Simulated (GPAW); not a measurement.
## Work function of Mo2NO2 MXene monolayer at several levels

Aim: the work function of both faces of Mo2NO2 MXene monolayer, and its spread over functionals and bases.

Method: GPAW, PAW setups; layer in a repeated cell with vacuum, relaxation of atoms and in-plane cell, in the first sound run; inputs show where later runs differ, in GPAW 26.7.0.

## (1) The starting structure

The cell holds 5 atoms: 2 O, 2 Mo and 1 N. Cell: a = 2.953 Å, b = 2.953 Å, c = 20.592 Å, α = 90.0°, β = 90.0°, γ = 120.0°. Vacuum lies along c.

## (2) Relaxing the atoms

The atoms are relaxed first, since the surface dipole, and with it the work function, follows the positions of the outer layers.

run.py

```python
import json
import numpy as np
from ase import Atoms
from ase.filters import FrechetCellFilter
from ase.optimize import BFGS
from gpaw import GPAW, PW

slab = Atoms(
    ['O', 'Mo', 'N', 'Mo', 'O'],
    positions=[
        [-0.00000, 1.70505, 8.00000],
        [1.47662, 0.85253, 9.13089],
        [0.00000, 0.00000, 10.29616],
        [-0.00000, 1.70505, 11.46143],
        [1.47662, 0.85253, 12.59232]],
    cell=[[2.95324, 0.0, 0.0], [-1.47662, 2.55758, 0.0], [0.0, 0.0, 20.5923]],
    pbc=[True, True, True])

slab.calc = GPAW(mode=PW(600), xc='PBE', kpts={'size': (12, 12, 1), 'gamma': True},
                 occupations={'name': 'fermi-dirac', 'width': 0.05}, nbands='160%',
                 convergence={'density': 1e-05}, maxiter=200,
                 symmetry={'tolerance': 1e-3}, txt='slab.txt')
result = {}
# The in-plane cell is free; stress needs a cell that repeats along all three vectors
path = []
opt = BFGS(FrechetCellFilter(slab, mask=[1, 1, 0, 0, 0, 1]), maxstep=0.2)
opt.attach(lambda: path.append((slab.get_potential_energy(), slab.positions.tolist(), slab.get_forces().tolist())))
result['relaxed'] = bool(opt.run(fmax=0.02, steps=45))
result['path'] = path
result['cell'] = slab.cell.tolist()
print('in-plane lattice', slab.cell.cellpar().round(4)[[0, 1, 5]])
energy = slab.get_potential_energy()
fermi = slab.calc.get_fermi_level()
v = slab.calc.get_electrostatic_potential().mean((0, 1)) - fermi
n = slab.calc.get_pseudo_density().mean((0, 1))
L = slab.cell[2, 2]
z = np.arange(len(v)) * L / len(v)
low, high = slab.positions[:, 2].min(), slab.positions[:, 2].max()
below, above = np.interp([low - 5.8, high + 5.8], z, v)
slopes = [np.interp(x, z, np.gradient(v, z)) for x in (low - 5.8, high + 5.8)]
eps = np.array([[slab.calc.get_eigenvalues(k, s) for k in range(len(slab.calc.get_ibz_k_points()))]
                for s in range(slab.calc.get_number_of_spins())]) - fermi
top, bottom = eps[eps < 0].max(), eps[eps > 0].min()
dipole = slab.get_dipole_moment()[2]
print(f'energy {energy:.4f} eV, Fermi level {fermi:.4f} eV, dipole {dipole:.5f} e A')
print(f'potential 5.8 A off the faces, from the Fermi level: lower {below:.4f} eV, upper {above:.4f} eV')
print(f'slope of the potential there: lower {slopes[0]:.5f}, upper {slopes[1]:.5f} eV/A')
print(f'nearest levels on the mesh: {top:.4f} and {bottom:.4f} eV')
print('magnetic moment', round(slab.get_magnetic_moment(), 3))
result.update(energy=energy, fermi=fermi, dipole=dipole, below=below, above=above, slopes=slopes, edges=[top, bottom],
              z=z.tolist(), v=v.tolist(), n=n.tolist(), positions=slab.positions.tolist(),
              forces=slab.get_forces(apply_constraint=False).tolist(), moments=slab.get_magnetic_moments().tolist())
json.dump(result, open('result.json', 'w'))
```

Run with:

```sh
$ OMP_NUM_THREADS=1 OPENBLAS_NUM_THREADS=1 python run.py
```

Output:

```text
Step          Energy          fmax
BFGS:    0      -45.582986        1.193368
BFGS:    1      -45.659789        0.929012
BFGS:    2      -45.792537        0.356084
BFGS:    3      -45.809526        0.222183
BFGS:    4      -45.814629        0.094592
BFGS:    5      -45.814463        0.069609
BFGS:    6      -45.812858        0.121962
BFGS:    7      -45.805816        0.365577
BFGS:    8      -45.733649        2.915582
BFGS:    9      -45.612151        3.460834
BFGS:   10      -45.826158        2.428586
BFGS:   11      -45.943986        0.988262
BFGS:   12      -45.975113        0.493645
BFGS:   13      -45.948287        0.309417
BFGS:   14      -45.979772        0.082929
BFGS:   15      -45.974385        0.010835
in-plane lattice [  2.8135   2.8135 120.    ]
energy -45.9609 eV, Fermi level -0.4143 eV, dipole 0.00033 e A
potential 5.8 A off the faces, from the Fermi level: lower 7.0040 eV, upper 7.0025 eV
slope of the potential there: lower 0.00008, upper 0.00072 eV/A
nearest levels on the mesh: -0.0179 and 0.0070 eV
magnetic moment 0.0
```

The job ended after 22 min (1 thread of Arm Neoverse V1, shared host; peak memory 0.41 GiB).

This run has no spin polarisation, although Mo can carry a moment.

Numbers from this step:

```yaml
dipole_along_the_normal: 3.29e-4 e·Å
levels_nearest_the_fermi_level_on_the_mesh: -0.01787, 0.007029 eV from the Fermi level
```

Table of electrostatic potential energy of an electron (without an applied field's), less the Fermi level, planar mean by z:

z (Å), electrostatic potential energy of an electron (without an applied field's), less the Fermi level, planar mean (eV) and a bar from the least value:
```
      0.0        7.0 ##############################
      0.5        7.0 ##############################
      1.0        7.0 ##############################
      1.5        7.0 ##############################
      2.0        7.0 ##############################
      2.5        7.0 ##############################
      3.0        7.0 ##############################
      3.5        7.0 ##############################
      4.0        7.0 ##############################
      4.5        7.0 ##############################
      5.0        7.0 ##############################
      5.5        7.0 ##############################
      6.0        6.9 ##############################
      6.5        6.6 ##############################
      7.0        3.9 ###########################
      7.5      -10.0 ################
      8.0       -8.8 #################
      8.5      -22.2 #####
      9.0      -28.1 
      9.5      -10.1 ###############
     10.0       -8.4 #################
     10.5      -10.7 ###############
     11.0       -8.0 #################
     11.5      -25.2 ###
     12.0      -25.7 ##
     12.5       -9.5 ################
     13.0      -11.9 ##############
     13.5        2.5 ##########################
     14.0        6.4 #############################
     14.5        6.9 ##############################
     15.0        7.0 ##############################
     15.5        7.0 ##############################
     16.0        7.0 ##############################
     16.5        7.0 ##############################
     17.0        7.0 ##############################
     17.5        7.0 ##############################
     18.0        7.0 ##############################
     18.5        7.0 ##############################
     19.0        7.0 ##############################
     19.5        7.0 ##############################
     20.0        7.0 ##############################
     20.5        7.0 ##############################
```

The pseudo valence density, planar mean oscillates, so the rows of the table below give means over windows of 0.5 Å about each position, cut where the curve ends. Its maxima inside the range that stand out by 2 % of the span (Å: e/Å³): 7.55: 1.06, 8.75: 1.98, 10.30: 0.813, 11.84: 1.98, 13.04: 1.06. Its minima: 8.07: 0.767, 9.61: 0.539, 10.98: 0.539, 12.53: 0.767.

The pseudo valence density, planar mean by z; means over each step:

```csv
z (Å),"pseudo valence density, planar mean (e/Å³)"
5.0,1.7e-4
5.5,0.00101
6.0,0.00657
6.5,0.0470
7.0,0.316
7.5,0.927
8.0,0.854
8.5,1.32
9.0,1.65
9.5,0.670
10.0,0.703
10.5,0.739
11.0,0.621
11.5,1.44
12.0,1.52
12.5,0.840
13.0,0.977
13.5,0.425
14.0,0.0660
14.5,0.00894
15.0,0.00135
15.5,2.3e-4
16.0,4.1e-5
```

The relaxation lowered the energy of the cell by 0.394 eV (energies extrapolated to zero smearing; the optimiser's log prints free energies). The largest force left on a free atom is 0.011 eV/Å.

## (3) The slab's potential

The work function is the vacuum plateau of the electrostatic potential less the Fermi level; a dipole layer lets the two faces have plateaus of their own.

This step: GPAW, PAW setups; slab in vacuum (GPAW 26.7.0).

The cell differs from the one that the last finished run ended in (c 20.592 → 21.392 Å).

run.py: that of step 2 with these lines changed.

```diff
@@ -3,4 +3,2 @@
 from ase import Atoms
-from ase.filters import FrechetCellFilter
-from ase.optimize import BFGS
 from gpaw import GPAW, PW
@@ -10,23 +8,16 @@
     positions=[
-        [-0.00000, 1.70505, 8.00000],
-        [1.47662, 0.85253, 9.13089],
-        [0.00000, 0.00000, 10.29616],
-        [-0.00000, 1.70505, 11.46143],
-        [1.47662, 0.85253, 12.59232]],
-    cell=[[2.95324, 0.0, 0.0], [-1.47662, 2.55758, 0.0], [0.0, 0.0, 20.5923]],
-    pbc=[True, True, True])
+        [-0.00000, 1.62434, 8.00000],
+        [1.40673, 0.81218, 9.23244],
+        [0.00000, 0.00000, 10.69614],
+        [-0.00000, 1.62434, 12.15984],
+        [1.40673, 0.81218, 13.39228]],
+    cell=[[2.81345, -0.0, 0.0], [-1.40673, 2.43652, 0.0], [0.0, 0.0, 21.3923]],
+    pbc=[True, True, False])
 
-slab.calc = GPAW(mode=PW(600), xc='PBE', kpts={'size': (12, 12, 1), 'gamma': True},
+slab.calc = GPAW(mode=PW(500), xc='PBE', kpts={'size': (12, 12, 1), 'gamma': True},
                  occupations={'name': 'fermi-dirac', 'width': 0.05}, nbands='160%',
                  convergence={'density': 1e-05}, maxiter=200,
+                 poissonsolver={'dipolelayer': 'xy'},
                  symmetry={'tolerance': 1e-3}, txt='slab.txt')
 result = {}
-# The in-plane cell is free; stress needs a cell that repeats along all three vectors
-path = []
-opt = BFGS(FrechetCellFilter(slab, mask=[1, 1, 0, 0, 0, 1]), maxstep=0.2)
-opt.attach(lambda: path.append((slab.get_potential_energy(), slab.positions.tolist(), slab.get_forces().tolist())))
-result['relaxed'] = bool(opt.run(fmax=0.02, steps=45))
-result['path'] = path
-result['cell'] = slab.cell.tolist()
-print('in-plane lattice', slab.cell.cellpar().round(4)[[0, 1, 5]])
 energy = slab.get_potential_energy()
```

Output:

```text
energy -44.8554 eV, Fermi level -0.6469 eV, dipole -0.00033 e A
potential 5.8 A off the faces, from the Fermi level: lower 6.9886 eV, upper 6.9968 eV
slope of the potential there: lower 0.00084, upper -0.00084 eV/A
nearest levels on the mesh: -0.0191 and 0.0079 eV
magnetic moment 0.0
```

Wall time 48 s (1 thread); peak memory 0.22 GiB.

Numbers from this step:

```
dipole along the normal                    : -3.32e-4 e·Å
levels nearest the Fermi level on the mesh : -0.01912, 0.007873 eV from the Fermi level
upper work function                        : 6.997 eV
lower work function                        : 6.989 eV
```

Table of electrostatic potential energy of an electron (without an applied field's), less the Fermi level, planar mean by z:

z (Å), electrostatic potential energy of an electron (without an applied field's), less the Fermi level, planar mean (eV) and a bar from the least value:
```
      0.0        7.0 ##############################
      0.5        7.0 ##############################
      1.0        7.0 ##############################
      1.5        7.0 ##############################
      2.0        7.0 ##############################
      2.5        7.0 ##############################
      3.0        7.0 ##############################
      3.5        7.0 ##############################
      4.0        7.0 ##############################
      4.5        7.0 ##############################
      5.0        7.0 ##############################
      5.5        7.0 ##############################
      6.0        7.0 ##############################
      6.5        6.9 ##############################
      7.0        6.3 #############################
      7.5        2.3 ##########################
      8.0      -12.0 ##############
      8.5       -9.5 ################
      9.0      -26.0 ##
      9.5      -24.8 ###
     10.0       -7.9 #################
     10.5      -11.0 ###############
     11.0       -8.2 #################
     11.5      -10.4 ###############
     12.0      -28.2 
     12.5      -21.9 #####
     13.0       -8.7 #################
     13.5       -9.8 ################
     14.0        3.9 ###########################
     14.5        6.6 ##############################
     15.0        6.9 ##############################
     15.5        7.0 ##############################
     16.0        7.0 ##############################
     16.5        7.0 ##############################
     17.0        7.0 ##############################
     17.5        7.0 ##############################
     18.0        7.0 ##############################
     18.5        7.0 ##############################
     19.0        7.0 ##############################
     19.5        7.0 ##############################
     20.0        7.0 ##############################
     20.5        7.0 ##############################
     21.0        7.0 ##############################
```

The pseudo valence density, planar mean oscillates, so the rows of the table below give means over windows of 0.5 Å about each position, cut where the curve ends. Its maxima inside the range that stand out by 2 % of the span (Å: e/Å³): 8.02: 1.08, 9.17: 2.00, 10.70: 0.808, 12.22: 2.00, 13.37: 1.08. Its minima: 8.60: 0.751, 10.12: 0.548, 11.27: 0.548, 12.80: 0.751.

The pseudo valence density, planar mean by z; means over each step:

```csv
z (Å),"pseudo valence density, planar mean (e/Å³)"
5.0,4.5e-5
5.5,2.4e-4
6.0,0.00147
6.5,0.00991
7.0,0.0671
7.5,0.443
8.0,0.969
8.5,0.840
9.0,1.53
9.5,1.44
10.0,0.611
10.5,0.739
11.0,0.699
11.5,0.698
12.0,1.63
12.5,1.31
13.0,0.865
13.5,0.925
14.0,0.300
14.5,0.0470
15.0,0.00636
15.5,9.8e-4
16.0,1.7e-4
```

The potential is flat to 8.4e-4 eV/Å where it is read, so the vacuum is wide enough.

## (4) Self-consistent run: xc = "LDA"

The same geometry under LDA, to see how far the functional moves the levels against the vacuum.

run.py: that of step 3 with these lines changed.

```diff
@@ -16,3 +16,3 @@
 
-slab.calc = GPAW(mode=PW(500), xc='PBE', kpts={'size': (12, 12, 1), 'gamma': True},
+slab.calc = GPAW(mode=PW(500), xc='LDA', kpts={'size': (12, 12, 1), 'gamma': True},
                  occupations={'name': 'fermi-dirac', 'width': 0.05}, nbands='160%',
```

Output:

```text
energy -50.3155 eV, Fermi level -0.9768 eV, dipole -0.00033 e A
potential 5.8 A off the faces, from the Fermi level: lower 7.3395 eV, upper 7.3477 eV
slope of the potential there: lower 0.00084, upper -0.00084 eV/A
nearest levels on the mesh: -0.0207 and 0.0043 eV
magnetic moment 0.0
```

Wall time 49 s (1 thread); peak memory 0.22 GiB.

Numbers from this step:

| Item | Value |
| --- | --- |
| dipole along the normal | -3.31e-4 e·Å |
| levels nearest the Fermi level on the mesh | -0.02071, 0.004282 eV from the Fermi level |
| upper work function | 7.348 eV |
| lower work function | 7.339 eV |

The electrostatic potential energy of an electron (without an applied field's), less the Fermi level, planar mean oscillates, so the rows of the table below give means over windows of 1.81 Å about each position, cut where the curve ends. Its maxima inside the range that stand out by 2 % of the span (Å: eV): 8.4: -8.40, 10.2: -5.73, 11.2: -5.73, 13.0: -8.39. Its minima: 8.0: -12.1, 9.3: -30.2, 10.7: -14.6, 12.1: -30.2, 13.4: -12.1.

Electrostatic potential energy of an electron (without an applied field's), less the Fermi level, planar mean against z; means over each step:

```csv
z (Å),"electrostatic potential energy of an electron (without an applied field's), less the Fermi level, planar mean (eV)"
0.91,7.34
2.71,7.34
4.52,7.34
6.33,7.09
8.14,-8.71
9.95,-15.8
11.76,-17.3
13.57,-3.70
15.38,7.27
17.20,7.35
19.00,7.35
20.81,7.35
```

The pseudo valence density, planar mean oscillates, so the rows of the table below give means over windows of 1 Å about each position, cut where the curve ends. Its maxima inside the range that stand out by 2 % of the span (Å: e/Å³): 8.0: 1.08, 9.2: 2.00, 10.7: 0.808, 12.2: 2.00, 13.4: 1.08. Its minima: 8.6: 0.754, 10.1: 0.549, 11.3: 0.549, 12.8: 0.754.

Table of pseudo valence density, planar mean by z; means over each step:

```csv
z (Å),"pseudo valence density, planar mean (e/Å³)"
5,5.5e-5
6,0.00206
7,0.108
8,0.847
9,1.41
10,0.762
11,0.691
12,1.42
13,0.944
14,0.376
15,0.00961
16,2.2e-4
17,8.5e-6
```

Force by atom:

```csv
atom,x (eV/Å),y (eV/Å),z (eV/Å),size
O1,0.00,0.00,1.06,1.06
Mo2,0.00,0.00,-0.26,0.26
N3,0.00,0.00,0.00,0.00
Mo4,0.00,0.00,0.26,0.26
O5,0.00,0.00,-1.06,1.06
```

The upper face's work function is 7.348 eV, against 6.997 eV in the first plane-wave PBE run at this geometry.

## (5) Self-consistent run: xc = "vdW-DF2"

The same geometry under vdW-DF2, to see how far the functional moves the levels against the vacuum (the van der Waals functionals take revPBE setups).

run.py: that of step 4 with these lines changed.

```diff
@@ -16,3 +16,3 @@
 
-slab.calc = GPAW(mode=PW(500), xc='LDA', kpts={'size': (12, 12, 1), 'gamma': True},
+slab.calc = GPAW(mode=PW(500), xc='vdW-DF2', kpts={'size': (12, 12, 1), 'gamma': True},
                  occupations={'name': 'fermi-dirac', 'width': 0.05}, nbands='160%',
```

Output:

```text
energy -238.5927 eV, Fermi level -1.0441 eV, dipole -0.00033 e A
potential 5.8 A off the faces, from the Fermi level: lower 7.5895 eV, upper 7.5977 eV
slope of the potential there: lower 0.00080, upper -0.00080 eV/A
nearest levels on the mesh: -0.0045 and 0.0012 eV
magnetic moment 0.0
```

Run time: 60 s. Hardware: 1 thread; peak memory 0.36 GiB.

This step gave:

| Property | Result |
| --- | --- |
| dipole along the normal | -3.32e-4 e·Å |
| levels nearest the Fermi level on the mesh | -0.004467, 0.001246 eV from the Fermi level |
| upper work function | 7.598 eV |
| lower work function | 7.589 eV |

The upper face's work function is 7.598 eV, against 6.997 eV in the first plane-wave PBE run at this geometry.

## (6) Self-consistent run: xc = "RPBE"

The same geometry under RPBE, to see how far the functional moves the levels against the vacuum.

run.py: that of step 5 with these lines changed.

```diff
@@ -16,3 +16,3 @@
 
-slab.calc = GPAW(mode=PW(500), xc='vdW-DF2', kpts={'size': (12, 12, 1), 'gamma': True},
+slab.calc = GPAW(mode=PW(500), xc='RPBE', kpts={'size': (12, 12, 1), 'gamma': True},
                  occupations={'name': 'fermi-dirac', 'width': 0.05}, nbands='160%',
```

Output:

```text
energy -42.4154 eV, Fermi level -0.5246 eV, dipole -0.00033 e A
potential 5.8 A off the faces, from the Fermi level: lower 6.8513 eV, upper 6.8596 eV
slope of the potential there: lower 0.00083, upper -0.00083 eV/A
nearest levels on the mesh: -0.0200 and 0.0091 eV
magnetic moment 0.0
```

It took 50 s on 1 thread; peak memory 0.22 GiB.

This step gave:

| Property | Result |
| --- | --- |
| levels nearest the Fermi level on the mesh | -0.02004, 0.009089 eV from the Fermi level |
| upper work function | 6.860 eV |
| lower work function | 6.851 eV |

The electrostatic potential energy of an electron (without an applied field's), less the Fermi level, planar mean oscillates, so the rows of the table below give means over windows of 1.81 Å about each position, cut where the curve ends. Its maxima inside the range that stand out by 2 % of the span (Å: eV): 8.4: -8.79, 10.2: -6.10, 11.2: -6.10, 13.0: -8.78. Its minima: 8.0: -12.5, 9.3: -30.5, 10.7: -14.9, 12.1: -30.5, 13.4: -12.5.

Electrostatic potential energy of an electron (without an applied field's), less the Fermi level, planar mean against z; means over each step:

z (Å), electrostatic potential energy of an electron (without an applied field's), less the Fermi level, planar mean (eV) and a bar from the least value:
```
     0.91        6.9 ##############################
     2.71        6.9 ##############################
     4.52        6.8 ##############################
     6.33        6.6 ##############################
     8.14       -9.1 ##########
     9.95      -16.2 ##
    11.76      -17.6 
    13.57       -4.1 #################
    15.38        6.8 ##############################
    17.20        6.9 ##############################
    19.00        6.9 ##############################
    20.81        6.9 ##############################
```

The upper face's work function is 6.860 eV, against 6.997 eV in the first plane-wave PBE run at this geometry.

[end of part 1 of 2]

[Logs are printed without paths, hosts, clocks, repeated set-up lines and the standing remarks that a program may print on its own settings, such as how far it seeks lower states.]

[Hosts, paths, dates, database ids (printed as entryN), source tags and the programs' standing remarks are cut or masked in the printed files.]
